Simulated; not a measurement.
# Quasiparticle gap of InSe/InSe (GaSe type bilayer)

How far does one-shot GW move the PBEsol gap of InSe/InSe (GaSe type bilayer)?

Program: an electronic-structure code. Level of theory: PBEsol, then G0W0 on it, plane waves, PAW. Results are calculated unless marked as measured.

## 1. The starting structure

The cell holds 8 atoms: 4 In and 4 Se. Cell: a = 4.090 Å, b = 4.090 Å, c = 54.800 Å, α = 90.0°, β = 90.0°, γ = 120.0°. It derives from In1Se1. Regions: layer 1 (InSe), 4 atoms (2 In and 2 Se); layer 2 (InSe), 4 atoms (2 In and 2 Se). Vacuum lies along c.

The start is a generated structure, not a measured one. At the settings of the band run the largest force is still 0.06 eV/Å. The Coulomb interaction is cut off across the vacuum.

The logs state that the PAW files were generated under PBE.

## 2. Relaxing the structure

The structure is relaxed first.

This step: DFT, PBEsol-D3(BJ), plane waves, PAW; PAW set soft_1.

The input, input.yaml:

```yaml
crystal:
  lattice:
    - [4.09, 0.0, 0.0]
    - [-2.045, 3.5420439015, 0.0]
    - [0.0, 0.0, 54.8]
  atoms:
    - { symbol: In, position: [0.3333333333, 0.6666666667, 0.448540146] }
    - { symbol: In, position: [0.3333333333, 0.6666666667, 0.3970802919] }
    - { symbol: Se, position: [0.6666666667, 0.3333333333, 0.4717153284] }
    - { symbol: Se, position: [0.6666666667, 0.3333333333, 0.3739051095] }
    - { symbol: In, position: [0.3333333333, 0.6666666667, 0.6029197081] }
    - { symbol: In, position: [0.3333333333, 0.6666666667, 0.551459854] }
    - { symbol: Se, position: [0.6666666667, 0.3333333333, 0.6260948905] }
    - { symbol: Se, position: [0.6666666667, 0.3333333333, 0.5282846716] }
  periodic: [true, true, false]
kpoints:
  mp_grid: { grid: [6, 6, 1] }
hamiltonian:
  xc: pbesol
  dispersion: d3bj
  pseudopotentials: { kind: paw, paw: { folder: soft_1 }, xc_functional: pbe }
scf:
  occupations: { method: fermi_dirac, width: 0.02 }
relax:
  f_tol: 0.01
  max_steps: 100
  cell: {}
```

Command:

```console
> dft run input.yaml --threads 2 --pin off --max-ram 92160MiB --backend cuda --events-out ev --progress --plain --runs-dir out --devices 1 --max-vram 13GiB
```

Numbers of over 12 decimals in the logs are rounded to 6 here.

Output:

```text
GPUs: using 1 of 1 available (devices: 1).
Engine: dft, x86_64-unknown-linux-gnu
Pseudopotentials: kind: paw
Pseudopotential: In, paw, valence charge 13, recommended cutoff 420 eV (normal), soft_1/In.paw
Pseudopotential: Se, paw, valence charge 16, recommended cutoff 420 eV (normal), soft_1/Se.paw
Functional definition: PBEsol
  exchange = pbesol_x
  correlation = pbesol_c
device memory: the entry about to start is reckoned to put 4.2 GiB on a device that reports 56.2 GiB free (of which the cap on the GPU budget leaves the run 13.0 GiB)
GPU FFT provider: cuFFT
GPU libraries: cuBLAS 13.8.2, cuFFT 12.4.0, cuSOLVER 12.3.4
Crystal: 8 atoms, lattice volume = 793.885 Å³
Basis set: ecut = 420 eV, 15423 PW (Γ), exchange–correlation on 60×60×750 points (8 copies of the dense FFT grid, shifted against one another)
Bands: 70, of which v1, the nominal top of the filled ones, is band 58 counted from 1 (57 counted from 0)
Symmetry: 12 space group operations
Space group: P-6m2 (ITA 187), of the structure as read, at distance tolerance 9.3e-5 Å
k-points: 7 of 36 (time reversal used)
Non-local potential: In, projectors of the file, l = 0: 2, l = 1: 2, l = 2: 2, l = 3: 1
Non-local potential: Se, projectors of the file, l = 0: 2, l = 1: 2, l = 2: 3, l = 3: 1
PAW form: soft (Blöchl's): semilocal exchange-correlation on the pseudo side does not see the compensation charge
PAW frozen core: In, regenerated for the run's functional, and the local potential with it (the file was generated under x = pbe(κ = 0.804, μ = 0.219515), c = pbe(β = 0.066725))
PAW frozen core: Se, regenerated for the run's functional, and the local potential with it (the file was generated under x = pbe(κ = 0.804, μ = 0.219515), c = pbe(β = 0.066725))
PAW one-centre angular grid: In, 590 points (default); XC on 64 Gauss nodes
PAW one-centre angular grid: Se, 590 points (default); XC on 64 Gauss nodes
Initial density: superposition of atomic densities (neutral atoms: chi_scale 0, normalization atom)
Initial wavefunctions: pseudopotential atomic-orbital guess
GPU buffer pool allocated for 337500 grid points (all kernels)
GPU transforms: local potential and band sums: pruned to the plane-wave sphere, on 27×27×375
Functional: x = pbesol(κ = 0.804, μ = 0.123457), c = pbesol(β = 0.046)
iter 1 solved again at ethr=3.03e-3 eV; its pass at ethr=3.10e-3 eV (dr2=3.52e0 eV) is discarded
SCF iter   1: F=—  HF=-43805.077904 eV  |F-HF|=—  |Δ(HF+E_count)|=         —  Δρ=1.53e-2  dr2=3.56e0  ethr=3.03e-3  ⟨swp⟩=1.4  Hψ=2988  notcnv=0
preconditioner: auto → Resta (q_TF=auto, 1.980 Å⁻¹)  ε∞=1.7  [insulator: Δε(μ)=0.713 eV  Ē_g=13.392 eV  σ=0.020 eV  W_gap=1.00  n_scr=124 (ndim 8)  ℏωp=11.5 eV  f_vac=0.682  D(μ)=0.00/eV (n_scr^D=0)  ε∞_Penn≈1.7  vacuum switching on, ρ_ref=1.3e-2 e/Å³]
SCF iter   2: F=—  HF=-43804.304225 eV  |F-HF|=—  |Δ(HF+E_count)|=   7.74e-1  Δρ=7.81e-3  dr2=1.05e0  ethr=3.03e-3  ⟨swp⟩=4.6  Hψ=1177  notcnv=0  defer=16
SCF iter   3: F=—  HF=-43804.184844 eV  |F-HF|=—  |Δ(HF+E_count)|=   1.19e-1  Δρ=4.43e-3  dr2=4.07e-1  ethr=9.08e-4  ⟨swp⟩=4.3  Hψ=912  notcnv=0  defer=50
SCF iter   4: F=—  HF=-43804.194431 eV  |F-HF|=—  |Δ(HF+E_count)|=   9.59e-3  Δρ=2.76e-3  dr2=5.41e-1  ethr=3.51e-4  ⟨swp⟩=3.4  Hψ=648  notcnv=0  defer=50
SCF iter   5: F=—  HF=-43804.138973 eV  |F-HF|=—  |Δ(HF+E_count)|=   5.55e-2  Δρ=1.08e-3  dr2=1.01e-2  ethr=3.51e-4  ⟨swp⟩=3.0  Hψ=693  notcnv=0  defer=46
SCF iter   6: F=—  HF=-43804.139146 eV  |F-HF|=—  |Δ(HF+E_count)|=   1.73e-4  Δρ=3.49e-4  dr2=7.62e-4  ethr=8.70e-6  ⟨swp⟩=3.0  Hψ=894  notcnv=0  defer=46
SCF iter   7: F=—  HF=-43804.139573 eV  |F-HF|=—  |Δ(HF+E_count)|=   4.27e-4  Δρ=1.06e-4  dr2=7.50e-5  ethr=6.57e-7  ⟨swp⟩=2.7  Hψ=803  notcnv=0  defer=46
SCF iter   8: F=—  HF=-43804.139706 eV  |F-HF|=—  |Δ(HF+E_count)|=   1.34e-4  Δρ=2.94e-5  dr2=7.46e-6  ethr=6.47e-8  ⟨swp⟩=3.1  Hψ=770  notcnv=0  defer=46
SCF iter   9: F=—  HF=-43804.139713 eV  |F-HF|=—  |Δ(HF+E_count)|=   6.81e-6  Δρ=6.25e-6  dr2=4.26e-7  ethr=6.43e-9  ⟨swp⟩=3.4  Hψ=846  notcnv=0  defer=46
SCF iter  10: F=-43804.139713 eV  HF=-43804.139713 eV  |F-HF|=2.41e-9  |Δ(HF+E_count)|=   2.55e-7  Δρ=2.44e-6  dr2=4.45e-8  ethr=8.62e-11  ⟨swp⟩=6.3  Hψ=2130  notcnv=0
SCF 1 converged in 10 iterations: F = -43804.139713 eV  dr2 = 4.45e-8
  greatest PAW one-centre occupation: 1.000 electrons in one spin orbital (limit 2), on the Se atom at site 7 (counted from 0), in its partial waves of l = 2
relax step   1: F+E_penalty+E_count = -43804.13971349 eV  Δ(F+E_penalty+E_count) = +0.000e0 eV  max|allowed force component| = 6.382e-1 eV/Å  Δτ_max = 0.0000 Å  P = -5.717 N/m  Ω = 793.885 Å³  fix = [c, alpha, beta]  reactions: c +0.000 N/m  (10 SCF iters, dr2 threshold 1.00e-7 eV, accepted)
[... from here on, the SCF cycles and remarks between the steps are left out ...]
relax step   2: F+E_penalty+E_count = -43804.29792643 eV  Δ(F+E_penalty+E_count) = -1.582e-1 eV  max|allowed force component| = 3.378e-1 eV/Å  Δτ_max = 0.1947 Å  P = -1.021 N/m  Ω = 769.017 Å³  energy of the carried Pulay correction = +6.885e-4 eV  fix = [c, alpha, beta]  reactions: c -0.000 N/m  (8 SCF iters, dr2 threshold 8.00e-7 eV, accepted)
relax step   3: F+E_penalty+E_count = -43804.36959880 eV  Δ(F+E_penalty+E_count) = -7.167e-2 eV  max|allowed force component| = 8.160e-2 eV/Å  Δτ_max = 0.1947 Å  P = -2.558 N/m  Ω = 768.246 Å³  energy of the carried Pulay correction = +7.105e-4 eV  fix = [c, alpha, beta]  reactions: c -0.000 N/m  (8 SCF iters, dr2 threshold 8.00e-7 eV, accepted)
relax step   4: F+E_penalty+E_count = -43804.40920678 eV  Δ(F+E_penalty+E_count) = -3.961e-2 eV  max|allowed force component| = 1.661e-1 eV/Å  Δτ_max = 0.0700 Å  P = -0.562 N/m  Ω = 739.637 Å³  energy of the carried Pulay correction = +1.551e-3 eV  fix = [c, alpha, beta]  reactions: c -0.000 N/m  (8 SCF iters, dr2 threshold 8.00e-7 eV, accepted)
relax step   5: F+E_penalty+E_count = -43804.41504268 eV  Δ(F+E_penalty+E_count) = -5.836e-3 eV  max|allowed force component| = 6.292e-2 eV/Å  Δτ_max = 0.0465 Å  P = -0.243 N/m  Ω = 740.254 Å³  energy of the carried Pulay correction = +1.533e-3 eV  fix = [c, alpha, beta]  reactions: c -0.000 N/m  (7 SCF iters, dr2 threshold 8.00e-7 eV, accepted)
relax step   6: F+E_penalty+E_count = -43804.41550192 eV  Δ(F+E_penalty+E_count) = -4.592e-4 eV  max|allowed force component| = 1.289e-2 eV/Å  Δτ_max = 0.0070 Å  P = -0.018 N/m  Ω = 739.404 Å³  energy of the carried Pulay correction = +1.558e-3 eV  fix = [c, alpha, beta]  reactions: c -0.000 N/m  (6 SCF iters, dr2 threshold 2.47e-7 eV, accepted)
relax step   7: F+E_penalty+E_count = -43804.41552355 eV  Δ(F+E_penalty+E_count) = -2.163e-5 eV  max|allowed force component| = 1.120e-3 eV/Å  Δτ_max = 0.0010 Å  P = -0.000 N/m  Ω = 739.367 Å³  energy of the carried Pulay correction = +1.560e-3 eV  fix = [c, alpha, beta]  reactions: c -0.000 N/m  (5 SCF iters, dr2 threshold 1.04e-8 eV, accepted)
relax step   8: F+E_penalty+E_count = -43804.41409328 eV  Δ(F+E_penalty+E_count) = +1.430e-3 eV  max|allowed force component| = 1.203e-3 eV/Å  Δτ_max = 0.0000 Å  P = -0.005 N/m  Ω = 739.367 Å³  fix = [c, alpha, beta]  reactions: c -0.000 N/m  stress off target by 5.23e-3 N/m on what of the cell is left free  SCF on the basis re-selected at this cell (its energy is not comparable with the rows above)  (8 SCF iters)
basis re-selected at this cell: Δ(F+E_penalty+E_count) = +1.430e-3 eV, ΔP = -0.005 N/m vs the last step (what re-selecting the basis moved, of the pressure what is left beyond the Pulay correction that the steps carried, after the strain that the cell walked since its last selection, with what the two solves' SCF thresholds leave and, on support functions, any second-order correction that the steps lacked; it is no measure of the basis error at this ecutwfc). The dense FFT grid was sized anew with the basis: this SCF ran on 27×27×375 points, the steps before it on 30×30×375, so part of this shift can come from that change (see relax.cell in the input reference). [rest of the remark cut]
SCF converged after 8 iterations
Free energy (F): -43804.414093 eV
Harris-Foulkes:  -43804.414093 eV  (|F-HF|=0.00e0)
Internal energy: -43804.414093 eV  (E = F + TS)
E sigma→0 (E₀):  -43804.414093 eV
Fermi energy:    -5.045363 eV
--- Per-component energies (eV) ---
  E_band       = -3275.806540
  E_kinetic    = 1320.027134
  E_local      = -735686.285570  (includes V_loc(G=0)·N_el)
  E_nonlocal   = -96.677521
  E_hartree    = 366886.934531
  E_xc         = -904.543065
  E_vxc        = -719.097244  (∫ρ·V_xc dr)
  E_paw        = -24898.077555  (= ΣΔE_a)
  E_vpaw       = -1867.640987  (= ΣTr[D̂ρ^β])
  E_aug_tail   = -0.000884  (compensation charges beyond the density's cutoff)
  E_ewald      = 349571.185609
  E_disp       = -1.954193  (pairwise vdW)
  E_core_change = 4.977421  (= ΣΔE_core)
  E_smearing   = -0.000000  (= −TS)
  E_closure    = 0.000000  (closes the sum)
  Σ components = -43804.414093   (vs F -43804.414093, Δ=0.00e0)
--- Forces (eV/Å), atoms counted from 1 ---
  atom   1  In     0.00000000    -0.00000000    -0.00120320
  atom   2  In     0.00000000    -0.00000000     0.00112140
  atom   3  Se    -0.00000000     0.00000000    -0.00003654
  atom   4  Se     0.00000000     0.00000000    -0.00019838
  atom   5  In     0.00000000    -0.00000000    -0.00112140
  atom   6  In     0.00000000    -0.00000000     0.00120320
  atom   7  Se     0.00000000     0.00000000     0.00019838
  atom   8  Se     0.00000000     0.00000000     0.00003654
  max |Σ_I F_I| component: 4.52e-17 eV/Å
--- 2D stress c σ (N/m, compression-positive) ---
       -0.005227       0.000000       0.000000
       -0.000000      -0.005227       0.000000
        0.000000       0.000000      -0.000000
  P = ½ c Tr σ = -0.0052 N/m
--- Band table (eV; the first three rows and the last of 7) ---
  k-point 0: bands = [... 54 lower, -6.3112, -6.2698, -6.2698, -5.7860, -4.3978, -3.8948, -3.1080, -2.9745, ... 8 higher]
  k-point 1: bands = [... 54 lower, -6.6161, -6.5677, -6.3450, -5.7290, -3.4029, -3.0523, -2.4695, -2.3339, ... 8 higher]
  k-point 2: bands = [... 54 lower, -7.1251, -7.0704, -6.5720, -6.1763, -3.6782, -3.4004, -3.3434, -3.0594, ... 8 higher]
  k-point 6: bands = [... 54 lower, -7.5070, -7.2112, -7.1119, -6.9871, -3.6738, -3.4881, -2.9019, -2.6145, ... 8 higher]
  ° read free of the cell's end (the report's vacuum.weakly_bound_levels)
--- Relaxed structure (7 steps of the walk, 7 accepted, 1 SCFs on fresh bases) ---
  F+E_penalty+E_count = -43804.41409328 eV   max|allowed force component| = 1.203e-3 eV/Å   (the final SCF, on the basis selected at the relaxed cell)
  cell:  # Å, volume = 739.3672 Å³
    - [3.947067, -1.5868760652652737e-17, 0]
    - [-1.973533, 3.418260, 0]
    - [0, 0, 54.8]
  atoms:
    - { symbol: In, position: [0.333333, 0.666667, 0.444102] }
    - { symbol: In, position: [0.333333, 0.666667, 0.393875] }
    - { symbol: Se, position: [0.666667, 0.333333, 0.467847] }
    - { symbol: Se, position: [0.666667, 0.333333, 0.370121] }
    - { symbol: In, position: [0.333333, 0.666667, 0.606125] }
    - { symbol: In, position: [0.333333, 0.666667, 0.555898] }
    - { symbol: Se, position: [0.666667, 0.333333, 0.629879] }
    - { symbol: Se, position: [0.666667, 0.333333, 0.532153] }
```

Elapsed: 44 s, on 1 × NVIDIA H100 80GB HBM3 (shared by 6 runs) with 2 threads of AMD EPYC 7R13 (Zen 3), shared host; peak memory 1.1 GiB.

Step by step:

```csv
step,energy less that of the first step (eV),largest force component (eV/Å),volume (Å³)
1,0.0000,0.6382,793.89
2,-0.1582,0.3378,769.02
3,-0.2299,0.0816,768.25
4,-0.2695,0.1661,739.64
5,-0.2753,0.0629,740.25
6,-0.2758,0.0129,739.40
7,-0.2758,0.0011,739.37
8*,-0.2744,0.0012,739.37
```

Relaxation steps marked * repeat the geometry before them on a plane-wave basis chosen anew for their cell, so energy and pressure can jump there.

Forces are held to the 12 operations that the run works with; a distortion that breaks them can't arise in this run.

```csv
cell as run,before,after,change
a (Å),4.090,3.947,-3.5 %
b (Å),4.090,3.947,-3.5 %
```

The atoms that moved most (Å, along periodic axes as changes of fractional coordinates times the final cell, across vacuum about the mean position):

```csv
atom,dx,dy,dz,length
In6,0.000,0.000,0.243,0.243
In1,0.000,0.000,-0.243,0.243
Se3,0.000,0.000,-0.212,0.212
Se8,0.000,0.000,0.212,0.212
Se7,0.000,0.000,0.207,0.207
Se4,0.000,0.000,-0.207,0.207
In2,0.000,0.000,-0.176,0.176
In5,0.000,0.000,0.176,0.176
```

The program's warnings for this run: band table not solved further.

## 3. Bands along the symmetry lines

Levels along a band path and on the mesh show where this functional puts the band edges.

This step: DFT, PBEsol, plane waves, PAW; PAW set soft_1.

The cell differs from the one that the last finished run ended in (c 54.800 → 51.700 Å).

The input, input.yaml:

```yaml
crystal:
  lattice:
    - [3.9470669109, 0.0, 0.0]
    - [-1.9735334554, 3.4182602153, 0.0]
    - [0.0, 0.0, 51.7]
  atoms:
    - { symbol: In, position: [0.3333333333, 0.6666666667, 0.4407504161] }
    - { symbol: In, position: [0.3333333333, 0.6666666667, 0.3875115262] }
    - { symbol: Se, position: [0.6666666667, 0.3333333333, 0.4659187991] }
    - { symbol: Se, position: [0.6666666667, 0.3333333333, 0.3623337815] }
    - { symbol: In, position: [0.3333333333, 0.6666666667, 0.6124884738] }
    - { symbol: In, position: [0.3333333333, 0.6666666667, 0.5592495839] }
    - { symbol: Se, position: [0.6666666667, 0.3333333333, 0.6376662185] }
    - { symbol: Se, position: [0.6666666667, 0.3333333333, 0.5340812009] }
  periodic: [true, true, false]
kpoints:
  mp_grid: { grid: [6, 6, 1] }
  band_path:
    path:
      - [0, 0, 0]
      - [0.5, 0, 0]
      - [0.3333333333333, 0.3333333333333, 0]
      - [0, 0, 0]
    npoints: 10
hamiltonian:
  xc: pbesol
  pseudopotentials: { kind: paw, paw: { folder: soft_1 }, xc_functional: pbe }
scf:
  occupations: { method: fermi_dirac, width: 0.02 }
  n_extra_bands: 6
output:
  eigenvalues: true
  forces: true
  stress: true
  write_density: true
  write_potential: true
  elf: true
  volumetric_format: npy
```

Output:

```text
[...]
GPUs: using 1 of 1 available (devices: 1).
[...]
GPU FFT provider: cuFFT
GPU libraries: cuBLAS 13.8.2, cuFFT 12.4.0, cuSOLVER 12.3.4
Crystal: 8 atoms, lattice volume = 697.542 Å³
Basis set: ecut = 420 eV, 13793 PW (Γ), exchange–correlation on 54×54×720 points (8 copies of the dense FFT grid, shifted against one another)
Bands: 64, of which v1, the nominal top of the filled ones, is band 58 counted from 1 (57 counted from 0)
Symmetry: 12 space group operations
[...]
k-points: 7 of 36 (time reversal used)
[...]
GPU buffer pool allocated for 262440 grid points (all kernels)
[...]
SCF iter  10: F=-43802.459890 eV  HF=-43802.459890 eV  |F-HF|=1.45e-8  |Δ(HF+E_count)|=   1.29e-7  Δρ=1.98e-6  dr2=3.65e-8  ethr=8.62e-11  ⟨swp⟩=23.1  Hψ=5029  notcnv=0
SCF 1 converged in 10 iterations: F = -43802.459890 eV  dr2 = 3.65e-8
[...]
NSCF: frozen V_eff on 31 k-points
SCF converged after 10 iterations
Free energy (F): -43802.459890 eV
[...]
Internal energy: -43802.459890 eV  (E = F + TS)
E sigma→0 (E₀):  -43802.459890 eV
Fermi energy:    -5.045391 eV
[...]
--- Forces (eV/Å), atoms counted from 1 ---
  atom   1  In     0.00000000     0.00000000    -0.02096317
  atom   2  In     0.00000000     0.00000000    -0.04502900
  atom   3  Se    -0.00000000    -0.00000000    -0.00810158
  atom   4  Se    -0.00000000    -0.00000000    -0.06402817
  atom   5  In     0.00000000     0.00000000     0.04502900
  atom   6  In     0.00000000    -0.00000000     0.02096317
  atom   7  Se    -0.00000000    -0.00000000     0.06402817
  atom   8  Se    -0.00000000    -0.00000000     0.00810158
  max |Σ_I F_I| component: 2.26e-17 eV/Å
--- 2D stress c σ (N/m, compression-positive) ---
        2.330364      -0.000000       0.000000
       -0.000000       2.330364       0.000000
        0.000000       0.000000       0.000000
  P = ½ c Tr σ = 2.3304 N/m
--- Band table (eV; the first three rows and the last of 7) ---
  k-point 0: bands = [... 54 lower, -6.3112, -6.2698, -6.2698, -5.7860, -4.3978, -3.8948, -3.1081, -2.9746, ... 2 higher]
  k-point 1: bands = [... 54 lower, -6.6161, -6.5677, -6.3450, -5.7290, -3.4029, -3.0523, -2.4696, -2.3339, ... 2 higher]
  k-point 2: bands = [... 54 lower, -7.1251, -7.0704, -6.5720, -6.1763, -3.6783, -3.4004, -3.3434, -3.0595, ... 2 higher]
  k-point 6: bands = [... 54 lower, -7.5070, -7.2112, -7.1119, -6.9871, -3.6739, -3.4882, -2.9019, -2.6146, ... 2 higher]
```

The job ended after 9 s (1 × NVIDIA H100 80GB HBM3 (shared by 6 runs) with 2 threads; peak memory 1.3 GiB; 11 s of CPU time).

This step gave:

| Quantity | Value |
| --- | --- |
| filled bands | 58 |
| gap | 1.326 eV |
| valence top at | k = (0.150, 0.000, 0.000) |
| conduction bottom at | Γ |
| least direct gap | 1.388 eV |
| cell height | 51.70 Å |
| thickness between outer atoms | 14.23 Å |
| ionisation potential (top face) | 5.724 eV |
| electron affinity (top face) | 4.398 eV |

Over mesh and path the gap is 1.326 eV, from k = (0.150, 0.000, 0.000) to k = Γ. The least direct gap found is 1.388 eV, at k = Γ. On the 6×6×1 mesh alone the same run gives 1.331 eV, so that mesh misses an edge of PBEsol: 1.331 − 1.326 = +0.005 eV.

Electronic bands along the path, in eV, zero at the top of the highest nominally filled band:

```csv
point,band 55,band 56,band 57,band 58,band 59,band 60,band 61,band 62
Γ,-0.59,-0.55,-0.55,-0.06,1.33,1.83,2.62,2.75
halfway,-1.16,-1.11,-0.64,-0.12,2.50,2.60,2.70,2.89
M,-1.62,-1.57,-1.42,-1.14,1.83,1.99,2.15,2.32
halfway,-1.91,-1.46,-1.39,-1.13,2.20,2.46,2.50,2.81
K,-1.78,-1.49,-1.39,-1.26,2.05,2.24,2.82,3.11
halfway,-1.68,-1.61,-0.66,-0.18,2.85,2.98,3.08,3.20
Γ,-0.59,-0.55,-0.55,-0.06,1.33,1.83,2.62,2.75
```

Valence density in the ca plane at fractional y = 0.333, with atoms of Se within 0.2 Å of it. It is the smooth field of the valence electrons, not physical close to the nuclei.

Values in e/Å³, 6 rows by 16 columns, each cell a mean:
```
 0  0  0  0  0  0  0  1  0  0  0  0  1  0  0  0
 0  0  0  0  0  0  1 17  1  0  0  0 14  4  0  1
 0  0  0  0  0  0  1  9  1  0  0  0  7  2  0  1
 0  0  0  0  0  0  0  0  0  0  0  0  0  0  0  0
 0  0  0  0  0  0  0  0  0  0  0  0  0  0  0  0
 0  0  0  0  0  0  0  0  0  0  0  0  0  0  0  0
```
Columns run along c (16.0 Å, from fractional 0.22 to 0.53 of the cell), rows up along a (3.9 Å). Atoms in or near the plane, at fractional coordinates: Se at (0.47, 0.67), Se at (0.36, 0.67).

Electrostatic potential energy in the ca plane at fractional y = 0.333, with atoms of Se within 0.2 Å of it. With pseudopotentials it is smooth inside the atoms' cores, unlike the true potential.

Ten even steps from '0' (-23 eV) to '9' (0 eV), each cell a mean:
```
99999999999999999975456788899888764468999986
99999999999999999830102789999988610104899861
99999999999999999605960589999998407941799831
99999999999999999606970589999998408951799822
99999999999999999720202689999998611203899850
99999999999999999974236788899888763357999985
99999999999999999998877767888876777889999998
99999999999999999999886556788765578899999999
99999999999999999999886556788765578899999999
99999999999999999998877667888876678889999998
```
Columns run along c (16.0 Å, from fractional 0.22 to 0.53 of the cell; values clipped at the 3rd and 97th percentile), rows up along a (3.9 Å). Atoms in or near the plane, at fractional coordinates: Se at (0.47, 0.67), Se at (0.36, 0.67).

[end of part 1 of 2]

[Paths, hosts, dates, memory and timing lines, banners, echoed tables and standing remarks are left out of the program output.]

[Logs are printed without paths, hosts, clocks, repeated set-up lines and the standing remarks that a program may print on its own settings, such as how far it seeks lower states.]

[Runs of the session that timed out or met a known fault of the program may be left out.]

[Cells called generated may have been cut or substituted from an entry of the Crystallography Open Database or the Materials Project.]

[Hosts, paths, dates, database ids (printed as entryN), source tags and the programs' standing remarks are cut or masked in the printed files.]
